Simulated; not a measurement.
## Sc3B (built on the sites of a database entry of La3In), mode at q = (0, 0, -0.5) of 90.7i cm⁻¹, pattern of space group no. 131: energy from the parent against largest atomic shift, fitted and tested on a withheld row

System: Sc3B (built on the sites of a database entry of La3In), mode at q = (0, 0, -0.5) of 90.7i cm⁻¹, pattern of space group no. 131, 6 Sc and 2 B in the cell. Cell as run: a = 4.058, b = 4.058, c = 8.117 Å, angles 90.0, 90.0, 90.0°, 8 atoms. From the study “What Sc3B (built on the sites of a database entry of La3In) distorts into”.

Method: DFT PBEsol, scalar-relativistic, plane waves, PAW. Settings shared by all rows: cutoff 420 eV, Methfessel-Paxton occupations, smearing width 0.15 eV. Each path keeps the symmetry of its pattern, so a lower phase may lie along a pattern not tried. The q mesh stands for a supercell only 8.1 Å across, so branches between the solved wavevectors are rough. The starting cell was built on a prototype and not taken from a measurement, so the phase need not exist.

The table, with one value held back:

```
largest atomic shift (Å)  energy from the parent (meV/atom)
                       0                               0.00
                    0.04                              -0.32
                    0.08                                  ?
                    0.14                              -2.52
                    0.22                              -0.45
                    0.32                              20.33
```

Choose a law, fit it, and give the withheld energy from the parent (largest atomic shift = 0.08 Å).

**Law.** Measured from the parent, where it is zero, the energy is expanded in even powers of the amplitude, as for a mode whose two signs are alike. In symbols, E = c2 u² + c4 u⁴ + c6 u⁶, with energy from the parent in meV/atom.

**Fit.** Least squares on 4 rows gives c2 = -212.925, c4 = 4376.3 and c6 = -3497.33.

```
largest atomic shift (Å)  computed     fit  computed − fit
                    0.04     -0.32  -0.329           0.009
                    0.14     -2.52  -2.518          -0.002
                    0.22     -0.45  -0.450           0.000
                    0.32     20.33  20.330           0.000
```

The quadratic term is negative, so the parent is unstable along this mode; the fit's minimum lies at u = 0.158 Å, 2.64 meV/atom down.

**Prediction.** At largest atomic shift = 0.08 Å the law predicts -1.184 meV/atom. The computed value is -1.22 meV/atom, 0.036 below the prediction. The row lies between fitted rows, so this is an interpolation.

Wall times in the study that this comes from, which may hold more runs than are used here (PBEsol, Sc3B, cutoff 420 eV), all on 8 threads of Arm Neoverse V2, shared host:

| run | atoms | k-mesh | q-mesh | runs | wall time |
| --- | --- | --- | --- | --- | --- |
| SCF | 4 | 4×4×4 | – | 1 | 0.35 s |
| cell relaxation | 4 | 6×6×6 | – | 1 | 1.5 s |
| cell relaxation | 4 | 10×10×10 | – | 2 | 2.5 to 2.7 s each |
| SCF | 4 | 10×10×10 | – | 1 | 0.68 s |
| DFPT phonons | 4 | 10×10×10 | – | 1 | 19 s |
| DFPT phonons | 4 | 10×10×10 | 2×2×2 | 1 | 79 s |
| SCF | 8 | 8×8×4 | – | 6 | 2 to 2.8 s each |

[Logs are printed without paths, hosts, clocks, repeated set-up lines and the standing remarks that a program may print on its own settings, such as how far it seeks lower states.]

[Hosts, paths, dates, database ids (printed as entryN), source tags and the programs' standing remarks are cut or masked in the printed files.]
